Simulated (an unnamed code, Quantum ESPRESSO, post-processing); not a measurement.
# 2H-MoSTe, 1 layer in a field-effect set-up, part 7 of 8

Aim: where the induced charge goes and how the bands change when 2H-MoSTe, 1 layer is doped by a gate.

Quantum ESPRESSO 7.5; plane-wave DFT, PBE, GBRV ultrasoft pseudopotentials; geometry by the unnamed code with PAW datasets.

So far. Step 19 (Bands along a path: charge -0.1177 e against a gate): Along this path the valence top lies at Γ and the conduction bottom between K and Γ.

## 20. Induced charge

Planar mean against z:

```
z (Å)  planar mean (e/Å³)
  5.5             -6.2e-7
  6.0             -2.5e-6
  6.5             -9.1e-6
  7.0             -3.0e-5
  7.5             -3.8e-5
  8.0              4.8e-4
  8.5             0.00186
  9.0             0.00433
  9.5             0.00727
 10.0             0.00682
 10.5             0.00172
 11.0             0.00136
 11.5             0.00102
 12.0            -0.00126
 12.5            -0.00113
 13.0             0.00195
 13.5              2.9e-5
 14.0              1.9e-4
 14.5             -9.0e-5
 15.0             -1.2e-4
 15.5             -2.6e-5
 16.0              6.9e-6
 16.5              7.0e-6
 17.0              3.5e-6
 17.5              1.3e-6
 18.0              4.4e-7
```

Table of running integral, electrons below z by z:

z (Å), running integral, electrons below z (e/Å²) and a bar from the least value:
```
      6.0     0.0000 
      6.5     0.0000 
      7.0     0.0000 
      7.5     0.0000 
      8.0     0.0001 
      8.5     0.0007 ##
      9.0     0.0023 ######
      9.5     0.0054 #############
     10.0     0.0092 #######################
     10.5     0.0110 ###########################
     11.0     0.0116 #############################
     11.5     0.0122 ##############################
     12.0     0.0121 ##############################
     12.5     0.0113 ############################
     13.0     0.0118 #############################
     13.5     0.0119 #############################
     14.0     0.0121 ##############################
     14.5     0.0121 ##############################
     15.0     0.0120 ##############################
     15.5     0.0120 #############################
     16.0     0.0120 #############################
     16.5     0.0120 #############################
     17.0     0.0120 #############################
     17.5     0.0120 #############################
     18.0     0.0120 #############################
     18.5     0.0120 #############################
     19.0     0.0120 #############################
     19.5     0.0120 #############################
     20.0     0.0120 #############################
     20.5     0.0120 #############################
     21.0     0.0120 #############################
     21.5     0.0120 #############################
     22.0     0.0120 #############################
     22.5     0.0120 #############################
     23.0     0.0120 #############################
     23.5     0.0120 #############################
     24.0     0.0120 #############################
     24.5     0.0120 #############################
     25.0     0.0120 #############################
```

## 21. Projected density of states

projwfc.x splits the states by atom and orbital; the spilling says how much the atomic basis misses.

pdos.in

```
&projwfc
  prefix = 'g3'
  outdir = './out'
  filpdos = 'pdos'
  Emin = -2.826
  Emax = 3.174
  DeltaE = 0.04
  ngauss = 0
  degauss = 0.005
/
```

Command:

```sh
OMP_NUM_THREADS=1 mpirun -n 4 projwfc.x -in pdos.in > pdos.out
```

The program printed:

```text
[banner, memory and clock lines left out]
Program PROJWFC v.7.5 starts

          URL

     ./out/g3.save/

     IMPORTANT: XC functional enforced from input :
     Exchange-correlation= PBE
                           (   1   4   3   4   0   0   0)
     Any further DFT definition will be discarded
     Please, verify this is what you really want

     Adding charged plate to compensate the charge of the system - add_gatefield
     see PRB 89, 245406 (2014), works only for 2D systems perpendicular to z
                                i.e. 3rd lattice vector is (0,0,c)

        prefactor of the potential in [Ha a.u.]:    -0.021091
               position of the gate within cell:     0.22746
         ion-gate + gate-gate contribution to the total energy:   -10.448364
                         gate-gate contribution:     0.019937

        Adding potential to prevent charge spilling into region of the gate
        Potential is linearly increased and decreased within the first/last eopreg of block_size
        block_size =  0.15687 in units of unit cell length
        block_height =  2.00000 in Ry

     negative rho (up, down):  3.742E-03 0.000E+00

     Adding external electric field

     Computed dipole along edir(3) :
        Dipole               -1.0078 Ry au,         -2.5615 Debye
        Dipole field         -0.0075 Ry au,

        Potential amp.        0.7151 Ry
        Total length         47.7049 bohr

     Gaussian broadening (read from input): ngauss,degauss=   0    0.005000

     Calling projwave ....
     one sub-group per band group will be used

     linear algebra parallelized on   4 procs

  Problem Sizes
  natomwfc =           21
  nx       =           11
  nbnd     =           19
  nkstot   =           19
  npwx     =         1825
  nkb      =           49

     Atomic states used for projection
     (read from pseudopotential files):

     state #   1: atom   1 (Te ), wfc  1 (l=0 m= 1)
     state #   2: atom   1 (Te ), wfc  2 (l=1 m= 1)
     state #   3: atom   1 (Te ), wfc  2 (l=1 m= 2)
     state #   4: atom   1 (Te ), wfc  2 (l=1 m= 3)
     state #   5: atom   2 (Mo ), wfc  1 (l=0 m= 1)
     state #   6: atom   2 (Mo ), wfc  2 (l=1 m= 1)
     state #   7: atom   2 (Mo ), wfc  2 (l=1 m= 2)
     state #   8: atom   2 (Mo ), wfc  2 (l=1 m= 3)
     state #   9: atom   2 (Mo ), wfc  3 (l=2 m= 1)
     state #  10: atom   2 (Mo ), wfc  3 (l=2 m= 2)
     state #  11: atom   2 (Mo ), wfc  3 (l=2 m= 3)
     state #  12: atom   2 (Mo ), wfc  3 (l=2 m= 4)
     state #  13: atom   2 (Mo ), wfc  3 (l=2 m= 5)
     state #  14: atom   2 (Mo ), wfc  4 (l=0 m= 1)
     state #  15: atom   2 (Mo ), wfc  5 (l=1 m= 1)
     state #  16: atom   2 (Mo ), wfc  5 (l=1 m= 2)
     state #  17: atom   2 (Mo ), wfc  5 (l=1 m= 3)
     state #  18: atom   3 (S  ), wfc  1 (l=0 m= 1)
     state #  19: atom   3 (S  ), wfc  2 (l=1 m= 1)
     state #  20: atom   3 (S  ), wfc  2 (l=1 m= 2)
     state #  21: atom   3 (S  ), wfc  2 (l=1 m= 3)

[... projections of each state ...]
Lowdin Charges:

     Atom #   1: total charge =   5.5710, s =  1.5774,
     Atom #   1: total charge =   5.5710, p =  3.9936, pz=  1.5059, px=  1.2438, py=  1.2438,
     Atom #   1: total charge =   5.5710, d =  0.0000, dz2=  0.0000, dxz=  0.0000, dyz=  0.0000, dx2-y2=  0.0000, dxy=  0.0000,
     Atom #   2: total charge =  14.7042, s =  2.3737,
     Atom #   2: total charge =  14.7042, p =  7.2211, pz=  2.4230, px=  2.3991, py=  2.3991,
     Atom #   2: total charge =  14.7042, d =  5.1093, dz2=  1.0968, dxz=  0.9714, dyz=  0.9714, dx2-y2=  1.0348, dxy=  1.0348,
     Atom #   3: total charge =   5.6980, s =  1.5665,
     Atom #   3: total charge =   5.6980, p =  4.1314, pz=  1.5054, px=  1.3130, py=  1.3130,
     Atom #   3: total charge =   5.6980, d =  0.0000, dz2=  0.0000, dxz=  0.0000, dyz=  0.0000, dx2-y2=  0.0000, dxy=  0.0000,
     Spilling Parameter:   0.0055
```

Read from the output:

```
spilling of the projection : 0.0055
```

The density of states has structure finer than the step of the table below, so its rows give means over 0.2 eV, whole bins alone (the curve runs from -3.00 to 1.76 eV). Peaks (eV: height): -2.88: 3.97, -2.48: 4.35, -1.60: 5.79, 0.24: 4.87, 0.80: 6.4, 1.36: 3.46, 1.60: 5.99.

Gaussian width 0.005 Ry; cut where the computed bands begin to run out. Density of states against energy, zero at the Fermi level; means over each step:

```
energy (eV)  density of states (states/eV a cell)
       -2.8                                  2.82
       -2.6                                  1.86
       -2.4                                  2.50
       -2.2                                  1.80
       -2.0                                  1.02
       -1.8                                  1.38
       -1.6                                  4.20
       -1.4                                  3.35
       -1.2                                 0.697
       -1.0                                 0.715
       -0.8                                0.0675
       -0.6                                     0
       -0.4                                     0
       -0.2                               0.00487
        0.0                                  1.64
        0.2                                  4.17
        0.4                                  2.42
        0.6                                  1.75
        0.8                                  4.86
        1.0                                  2.55
        1.2                                  1.36
        1.4                                  2.66
        1.6                                  4.52
```

Projected DOS an atom over height of the atomic layer and energy from the Fermi level. Columns are the atomic layers from the bottom up.

Ten even steps from '0' (0.00 states/eV) to '9' (3.51 states/eV), each cell a mean:
```
163
043
021
140
290
030
150
270
010
000
000
000
000
010
151
172
011
010
130
231
111
423
```
Columns: height of the atomic layer (Å) from 11.1 to 14.4 (not evenly spaced); rows upwards: energy from the Fermi level (eV) from -3.00 to 1.76.

The atomic orbitals miss 0.5 % of the occupied states; for empty states the projections can miss much more.

On so few k points the sharp peaks and dips of the DOS are largely sampling.

(Continued in part 8 of 8.)

[Logs are printed without paths, hosts, clocks, repeated set-up lines and the standing remarks that a program may print on its own settings, such as how far it seeks lower states.]

[Hosts, paths, dates, database ids (printed as entryN), source tags and the programs' standing remarks are cut or masked in the printed files.]

[Maps of the electrostatic potential energy from the unnamed code leave out the sawtooth potential of an applied field or a dipole correction, so their vacuum need not be flat; planar profiles and work functions include it.]
